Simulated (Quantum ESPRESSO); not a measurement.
# Dipole at the next field: 1T-SnS2, 1 layer

**Set-up.** Quantum ESPRESSO 7.5, vdW-DF-cx, GBRV ultrasoft, PBE files; sawtooth field along the normal with dipole correction, ions clamped, threshold 1e-9 Ry; cell area 11.873 Å².

| field (V/Å) | dipole (e Å a cell) |
| --- | --- |
| 0 | 0.00000 |
| 0.1 | 0.03140 |
| 0.2 | 0.06287 |

To predict: What is the dipole at 0.3 V/Å, and what electrostatic thickness 4πα/A follows from the rows?

**Worked estimate.** The slope is (0.06287 − (0.00000))/0.2 = 0.3143 e Å²/V, so 4πα/A = 180.95 × 0.3143/11.873 = 4.79 Å. Linear response gives p = 0.00000 + 0.3143 × (0.3) = 0.09430 e Å; a parabola through the three rows gives 0.09441.

What the calculation gave: p = 0.09433 e Å. The line misses by 0.0 % of the induced dipole and the parabola by 0.1 %. The response is linear over this range.

**Limits.** Electrons alone respond; local and semilocal functionals tend to overscreen.

Measured cost of this study's runs, whether or not they are used above (Quantum ESPRESSO's pw.x, SCF, vdW-DF-cx, SnS2, 3 atoms, k-mesh 12×12×1, cutoff 40 Ry): 4 runs, 57 to 67 s each, on 4 MPI ranks of Arm Neoverse V2, shared host.
